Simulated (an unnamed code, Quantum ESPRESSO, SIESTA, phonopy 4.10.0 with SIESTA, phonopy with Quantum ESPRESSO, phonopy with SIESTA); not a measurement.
# NaMo (Pm-3m): frozen phonons in the unit cell, part 2 of 2

Aim: the zone-centre modes of NaMo (Pm-3m) from the forces on displaced atoms, in more than one program.

Quantum ESPRESSO 7.5; DFT PBEsol, plane waves, GBRV ultrasoft pseudopotentials (first level; the others are named where they enter).

So far, highest optical zone-centre mode (no LO-TO term) (cm⁻¹): step 5 (from forces to phonons, Quantum ESPRESSO PBEsol (own cell)) 282.

The structure was built from a prototype and need not be the compound's stable phase.

## 8. From forces to phonons, SIESTA PBEsol DZP (own cell)

Level of this step: DFT PBEsol, numerical atomic orbitals (DZP), PseudoDojo norm-conserving pseudopotentials converted to PSML (phonopy 4.10.0 with SIESTA).

File phonons.py:

```python
import numpy as np
import phonopy

ph = phonopy.load('phonopy_disp.yaml', produce_fc=False, is_nac=False)
f = np.load('forces.npy')
ph.forces = f - f.mean(axis=1, keepdims=True)
ph.produce_force_constants()
ph.symmetrize_force_constants()
ph.run_qpoints([[0, 0, 0]])
print('THz', np.round(ph.qpoints.frequencies[0], 3))
ph.set_irreps([0, 0, 0], degeneracy_tolerance=0.05)
ph.show_irreps()
```

On the command line:

```console
python phonons.py
```

Log:

```text
THz [-0.   -0.   -0.    8.51  8.51  8.51]

-------------------------------
  Irreducible representations
-------------------------------
q-point: [0. 0. 0.]
Point group: m-3m
Point group at q-point: m-3m

Original rotation matrices:

     1         2         3         4         5         6
 --------  --------  --------  --------  --------  --------
  1  0  0  -1  0  0   0 -1  0   0  1  0  -1  0  0   1  0  0
  0  1  0   0 -1  0   1  0  0  -1  0  0   0 -1  0   0  1  0
  0  0  1   0  0 -1   0  0  1   0  0 -1   0  0  1   0  0 -1

     7         8         9        10        11        12
 --------  --------  --------  --------  --------  --------
  0  1  0   0 -1  0   1  0  0  -1  0  0   0 -1  0   0  1  0
 -1  0  0   1  0  0   0 -1  0   0  1  0  -1  0  0   1  0  0
  0  0  1   0  0 -1   0  0 -1   0  0  1   0  0 -1   0  0  1

    13        14        15        16        17        18
 --------  --------  --------  --------  --------  --------
 -1  0  0   1  0  0   0  1  0   0 -1  0   0  0  1   0  0 -1
  0  1  0   0 -1  0   1  0  0  -1  0  0   1  0  0  -1  0  0
  0  0 -1   0  0  1   0  0 -1   0  0  1   0  1  0   0 -1  0

    19        20        21        22        23        24
 --------  --------  --------  --------  --------  --------
  0  0  1   0  0 -1   0  0  1   0  0 -1   0  0  1   0  0 -1
  0 -1  0   0  1  0  -1  0  0   1  0  0   0  1  0   0 -1  0
  1  0  0  -1  0  0   0 -1  0   0  1  0  -1  0  0   1  0  0

    25        26        27        28        29        30
 --------  --------  --------  --------  --------  --------
  0  0 -1   0  0  1   0  0 -1   0  0  1   0  0 -1   0  0  1
  1  0  0  -1  0  0   0 -1  0   0  1  0  -1  0  0   1  0  0
  0 -1  0   0  1  0  -1  0  0   1  0  0   0  1  0   0 -1  0

    31        32        33        34        35        36
 --------  --------  --------  --------  --------  --------
  0  0 -1   0  0  1   0  1  0   0 -1  0   1  0  0  -1  0  0
[...]
37        38        39        40        41        42
 --------  --------  --------  --------  --------  --------
[...]
43        44        45        46        47        48
 --------  --------  --------  --------  --------  --------
[...]
Transformation matrix:

 1.000  0.000  0.000
 0.000  1.000  0.000
 0.000  0.000  1.000

Rotation matrices after transformation matrix:

     E         i        C4        S4       C4^2       sgh
 --------  --------  --------  --------  --------  --------
[...]
C4        S4       C4^2       sgh       C2        sgd
 --------  --------  --------  --------  --------  --------
[...]
C4^2       sgh       C2        sgd       C3        S6
 --------  --------  --------  --------  --------  --------
[...]
C2        sgd       C3        S6        C4        S4
 --------  --------  --------  --------  --------  --------
[...]
C3        S6        C2        sgd       C3        S6
 --------  --------  --------  --------  --------  --------
[...]
C4        S4        C3        S6        C4        S4
 --------  --------  --------  --------  --------  --------
[...]
0  1  0   0 -1  0   0  0  1   0  0 -1   0  0  1   0  0 -1
  1  0  0  -1  0  0   1  0  0  -1  0  0   0 -1  0   0  1  0

    C3        S6        C2        sgd       C3        S6
 --------  --------  --------  --------  --------  --------
  0 -1  0   0  1  0  -1  0  0   1  0  0   0 -1  0   0  1  0
  0  0  1   0  0 -1   0  0  1   0  0 -1   0  0 -1   0  0  1
 -1  0  0   1  0  0   0  1  0   0 -1  0   1  0  0  -1  0  0

    C2        sgd       C3        S6        C4        S4
 --------  --------  --------  --------  --------  --------
 -1  0  0   1  0  0   0  1  0   0 -1  0   1  0  0  -1  0  0
  0  0 -1   0  0  1   0  0 -1   0  0  1   0  0 -1   0  0  1
  0 -1  0   0  1  0  -1  0  0   1  0  0   0  1  0   0 -1  0

Character table:

  1 (  -0.000): T1u
    ( 3,   0.0) ( 3, 180.0) ( 1,   0.0) ( 1, 180.0) ( 1, 180.0) ( 1,   0.0)
    ( 1,   0.0) ( 1, 180.0) ( 1, 180.0) ( 1,   0.0) ( 1, 180.0) ( 1,   0.0)
    ( 1, 180.0) ( 1,   0.0) ( 1, 180.0) ( 1,   0.0) ( 0,   0.0) ( 0,   0.0)
    ( 1, 180.0) ( 1,   0.0) ( 0,   0.0) ( 0,   0.0) ( 1,   0.0) ( 1, 180.0)
    ( 0,   0.0) ( 0,   0.0) ( 1, 180.0) ( 1,   0.0) ( 0,   0.0) ( 0,   0.0)
    ( 1,   0.0) ( 1, 180.0) ( 0,   0.0) ( 0,   0.0) ( 1,   0.0) ( 1, 180.0)
    ( 0,   0.0) ( 0,   0.0) ( 1, 180.0) ( 1,   0.0) ( 0,   0.0) ( 0,   0.0)
    ( 1, 180.0) ( 1,   0.0) ( 0,   0.0) ( 0,   0.0) ( 1,   0.0) ( 1, 180.0)

  4 (   8.510): T1u
    ( 3,   0.0) ( 3, 180.0) ( 1,   0.0) ( 1, 180.0) ( 1, 180.0) ( 1,   0.0)
    ( 1,   0.0) ( 1, 180.0) ( 1, 180.0) ( 1,   0.0) ( 1, 180.0) ( 1,   0.0)
    ( 1, 180.0) ( 1,   0.0) ( 1, 180.0) ( 1,   0.0) ( 0,   0.0) ( 0,   0.0)
    ( 1, 180.0) ( 1,   0.0) ( 0,   0.0) ( 0,   0.0) ( 1,   0.0) ( 1, 180.0)
    ( 0,   0.0) ( 0,   0.0) ( 1, 180.0) ( 1,   0.0) ( 0,   0.0) ( 0,   0.0)
    ( 1,   0.0) ( 1, 180.0) ( 0,   0.0) ( 0,   0.0) ( 1,   0.0) ( 1, 180.0)
    ( 0,   0.0) ( 0,   0.0) ( 1, 180.0) ( 1,   0.0) ( 0,   0.0) ( 0,   0.0)
    ( 1, 180.0) ( 1,   0.0) ( 0,   0.0) ( 0,   0.0) ( 1,   0.0) ( 1, 180.0)
```

Worked out from the results:

| Item | Value |
| --- | --- |
| highest optical zone-centre mode (no LO-TO term) | 283.9 cm⁻¹ |
| lowest optical zone-centre mode | 283.9 cm⁻¹ |

No LO-TO term; unit eigenvectors of the mass-weighted matrix. The modes at Γ (shares of kinetic energy by element, %):

```
mode  frequency (cm⁻¹)  symmetry  Mo %  Na %
   1               0.0       T1u    81    19
   2               0.0       T1u    81    19
   3               0.0       T1u    81    19
   4             283.9       T1u    19    81
   5             283.9       T1u    19    81
   6             283.9       T1u    19    81
```

The highest optical mode goes from 281.9 cm⁻¹ in the first level to 283.9 cm⁻¹, in a cell 0.9 % larger.

## 9. Side by side: Quantum ESPRESSO PBEsol GBRV ultrasoft 45 (own cell) and SIESTA PBEsol DZP (own cell)

Modes are matched by rank at each shared wavevector, so modes of unlike symmetry can be paired where their order differs.

The SIESTA run has an energy shift of 0.002 Ry.

Numbers from this step:

- root-mean-square difference: 2 cm⁻¹
- largest difference: 2 cm⁻¹

Mode numbers are those of the first run; the acoustic modes at Γ are left out. Frequencies side by side, by row:

| q (reciprocal lattice) | mode | Quantum ESPRESSO PBEsol GBRV ultrasoft 45 (own cell) (cm⁻¹) | SIESTA PBEsol DZP (own cell) (cm⁻¹) |
| --- | --- | --- | --- |
| 0 0 0 | 4 | 281.9 | 283.9 |
| 0 0 0 | 5 | 281.9 | 283.9 |
| 0 0 0 | 6 | 281.9 | 283.9 |

The largest difference on the solved modes is 2.0 cm⁻¹, 0.71 % of the first level's highest frequency.

## 10. Forces on displaced atoms, SIESTA PBEsol DZP

File forces.py:

```python
import os
import numpy as np
from ase.io import read, write
from ase.units import Rydberg
from ase.calculators.siesta import Siesta
from ase.calculators.siesta.parameters import Species
from glob import glob

def calculator(label):
    return Siesta(label='siesta', directory=label, command='mpirun -n 4 siesta < PREFIX.fdf > PREFIX.out', xc='PBEsol', basis_set='DZP',
                  energy_shift=0.01 * Rydberg, mesh_cutoff=800 * Rydberg, spin='non-polarized', pseudo_path=os.path.abspath('pseudo'), symlink_pseudos=True,
                  species=[Species(symbol=e, basis_set='DZP', pseudopotential=e + '.psml') for e in ['Mo', 'Na']],
                  fdf_arguments={'kgrid.MonkhorstPack': ['12 0 0 0.0', '0 12 0 0.0', '0 0 12 0.0'], 'SCF.DM.Tolerance': 1e-6, 'MaxSCFIterations': 200, 'SCF.MustConverge': True,
                                 'ElectronicTemperature': '0.1 eV', 'SCF.Mixer.Weight': 0.2, 'SCF.Mixer.History': 8, 'Diag.ParallelOverK': True,
                                 'Grid.CellSampling': ['0.5 0.5 0.0', '0.5 0.0 0.5', '0.0 0.5 0.5']})

forces = []
for name in sorted(glob('POSCAR-*')):
    atoms = read(name, format='vasp')
    atoms.calc = calculator(name.replace('POSCAR', 'disp'))
    forces.append(atoms.get_forces())
    print(name, 'energy', round(atoms.get_potential_energy(), 6), 'eV  largest force', round(float(abs(forces[-1]).max()), 5), 'eV/A', flush=True)
np.save('forces.npy', np.array(forces))
```

File POSCAR:

```
Mo Na
 1.0000000000000000
     3.2851623000000001    0.0000000000000000    0.0000000000000000
     0.0000000000000000    3.2851623000000001    0.0000000000000000
     0.0000000000000000    0.0000000000000000    3.2851623000000001
 Mo  Na 
   1   1
Direct
  0.0000000000000000  0.0000000000000000  0.0000000000000000
  0.5000000000000000  0.5000000000000000  0.5000000000000000
```

File displace.py:

```python
import phonopy
from phonopy.interface.calculator import read_crystal_structure, write_supercells_with_displacements

cell, info = read_crystal_structure('POSCAR', interface_mode='vasp')
ph = phonopy.Phonopy(cell, supercell_matrix=[1, 1, 1], primitive_matrix='P')
ph.generate_displacements(distance=0.01)
write_supercells_with_displacements('vasp', ph.supercell, ph.supercells_with_displacements)
ph.save('phonopy_disp.yaml')
print(len(ph.supercells_with_displacements), 'displaced supercells of', len(ph.supercell), 'atoms')
```

On the command line:

```console
python displace.py
python forces.py
```

Log:

```text
POSCAR-001 energy -3148.342096 eV  largest force 0.05227 eV/A
POSCAR-002 energy -3148.34209 eV  largest force 0.05245 eV/A
```

Worked out from the results:

- net force left over, by displaced cell: 1.90e-4, 1.90e-4 eV/Å

The largest force component is 0.052 eV/Å.

## 11. From forces to phonons, SIESTA PBEsol DZP

phonons.py is that of step 8.

On the command line:

```console
python phonons.py
```

Log:

```text
THz [0.    0.    0.    8.299 8.299 8.299]

-------------------------------
  Irreducible representations
-------------------------------
q-point: [0. 0. 0.]
Point group: m-3m
Point group at q-point: m-3m

Original rotation matrices:

     1         2         3         4         5         6
 --------  --------  --------  --------  --------  --------
  1  0  0  -1  0  0   0 -1  0   0  1  0  -1  0  0   1  0  0
  0  1  0   0 -1  0   1  0  0  -1  0  0   0 -1  0   0  1  0
  0  0  1   0  0 -1   0  0  1   0  0 -1   0  0  1   0  0 -1

     7         8         9        10        11        12
 --------  --------  --------  --------  --------  --------
[...]
13        14        15        16        17        18
 --------  --------  --------  --------  --------  --------
[...]
37        38        39        40        41        42
[...]
43        44        45        46        47        48
[...]
Transformation matrix:

 1.000  0.000  0.000
 0.000  1.000  0.000
 0.000  0.000  1.000

Rotation matrices after transformation matrix:

[...]
C4        S4       C4^2       sgh       C2        sgd
[...]
C4^2       sgh       C2        sgd       C3        S6
[...]
C2        sgd       C3        S6        C4        S4
[...]
C3        S6        C2        sgd       C3        S6
[...]
C4        S4        C3        S6        C4        S4
[...]
C3        S6        C2        sgd       C3        S6
 --------  --------  --------  --------  --------  --------
[...]
C2        sgd       C3        S6        C4        S4
 --------  --------  --------  --------  --------  --------
[...]
0  0 -1   0  0  1   0  0 -1   0  0  1   0  0 -1   0  0  1
  0 -1  0   0  1  0  -1  0  0   1  0  0   0  1  0   0 -1  0

Character table:

  1 (   0.000): T1u
    ( 3,   0.0) ( 3, 180.0) ( 1,   0.0) ( 1, 180.0) ( 1, 180.0) ( 1,   0.0)
    ( 1,   0.0) ( 1, 180.0) ( 1, 180.0) ( 1,   0.0) ( 1, 180.0) ( 1,   0.0)
    ( 1, 180.0) ( 1,   0.0) ( 1, 180.0) ( 1,   0.0) ( 0,   0.0) ( 0,   0.0)
[...]
4 (   8.299): T1u
[...]
( 0,   0.0) ( 0,   0.0) ( 1, 180.0) ( 1,   0.0) ( 0,   0.0) ( 0,   0.0)
    ( 1, 180.0) ( 1,   0.0) ( 0,   0.0) ( 0,   0.0) ( 1,   0.0) ( 1, 180.0)
```

Numbers from this step:

- highest optical zone-centre mode (no LO-TO term): 276.8 cm⁻¹
- lowest optical zone-centre mode: 276.8 cm⁻¹

No LO-TO term; unit eigenvectors of the mass-weighted matrix. Modes at Γ, with each element's share of the kinetic energy:

```csv
mode,frequency (cm⁻¹),symmetry,Mo %,Na %
1,0.0,T1u,81,19
2,0.0,T1u,81,19
3,0.0,T1u,81,19
4,276.8,T1u,19,81
5,276.8,T1u,19,81
6,276.8,T1u,19,81
```

The highest optical mode goes from 282 cm⁻¹ in the first level to 277 cm⁻¹ in the same cell.

## 12. Side by side: Quantum ESPRESSO PBEsol GBRV ultrasoft 45 (own cell) and SIESTA PBEsol DZP

The SIESTA run has an energy shift of 0.01 Ry.

Worked out from the results:

```yaml
root_mean_square_difference: 5.05 cm⁻¹
largest_difference: 5.05 cm⁻¹
```

Optical modes, paired by symmetry label. Frequencies side by side, by row:

```csv
q (reciprocal lattice),mode,Quantum ESPRESSO PBEsol GBRV ultrasoft 45 (own cell) (cm⁻¹),SIESTA PBEsol DZP (cm⁻¹)
0 0 0,4,281.9,276.8
0 0 0,5,281.9,276.8
0 0 0,6,281.9,276.8
```

The largest difference on the solved modes is 5.0 cm⁻¹, 1.8 % of the first level's highest frequency, on a mode that goes from 282 to 277 cm⁻¹.

## 13. All levels side by side

Results are set side by side.

Optical modes at the zone centre, no LO-TO term. Levels:

| level | volume (Å³/atom) | highest (cm⁻¹) | median (cm⁻¹) | lowest optical (cm⁻¹) | imaginary modes |
| --- | --- | --- | --- | --- | --- |
| Quantum ESPRESSO PBEsol GBRV ultrasoft 45 (own cell) | 17.73 | 281.9 | 281.9 | 281.9 | 0 |
| SIESTA PBEsol DZP (own cell) | 17.89 | 283.9 | 283.9 | 283.9 | 0 |
| SIESTA PBEsol DZP | 17.73 | 276.8 | 276.8 | 276.8 | 0 |

The highest mode spans 276.8 to 283.9 cm⁻¹ over the rows.

## 14. Outcome

```json
{
  "space group after relaxation": "Pm-3m",
  "highest and lowest optical mode, Quantum ESPRESSO PBEsol GBRV ultrasoft 45 (own cell)": "282 and 282 cm⁻¹",
  "highest and lowest optical mode, SIESTA PBEsol DZP (own cell)": "284 and 284 cm⁻¹",
  "highest and lowest optical mode, SIESTA PBEsol DZP": "277 and 277 cm⁻¹",
  "highest optical zone-centre mode (no LO-TO term) (first level)": "281.9 cm⁻¹"
}
```

In words: With Quantum ESPRESSO PBEsol the optical modes of NaMo at the zone centre lie at 282 cm⁻¹, so it is stable at Γ. In the first level's cell, SIESTA PBEsol DZP misses Quantum ESPRESSO PBEsol GBRV ultrasoft 45 by 1.8 % of its highest frequency (root mean square). Each in its own relaxed cell, SIESTA PBEsol DZP misses Quantum ESPRESSO PBEsol GBRV ultrasoft 45 by 0.71 % of its highest frequency (root mean square). Where modes are paired by rank, a crossing of modes can hide larger changes than these shares show. No row of the table has an imaginary mode at the zone centre; other wavevectors were not solved. These are harmonic frequencies at zero temperature: anharmonic shifts and linewidths and thermal expansion are left out. In a metal the frequencies hang on the k mesh and the smearing, most of all near Kohn anomalies. The runs are without spin polarisation, although the cell has an odd electron count or an open d or f shell, so a magnetic state was not tested. The unnamed code's run uses PAW files made for PBE under another functional. The structure is a hypothetical one, built on a prototype. The electrons are smeared by 0.1 eV in the forces, which acts like an electron temperature; in a metal or semimetal, modes can move by several per cent with it and with the k mesh.

[Host names and launcher messages were left out of these logs when they were recorded.]

[Logs are printed without paths, hosts, clocks, repeated set-up lines and the standing remarks that a program may print on its own settings, such as how far it seeks lower states.]

[Hosts, paths, dates, database ids (printed as entryN), source tags and the programs' standing remarks are cut or masked in the printed files.]
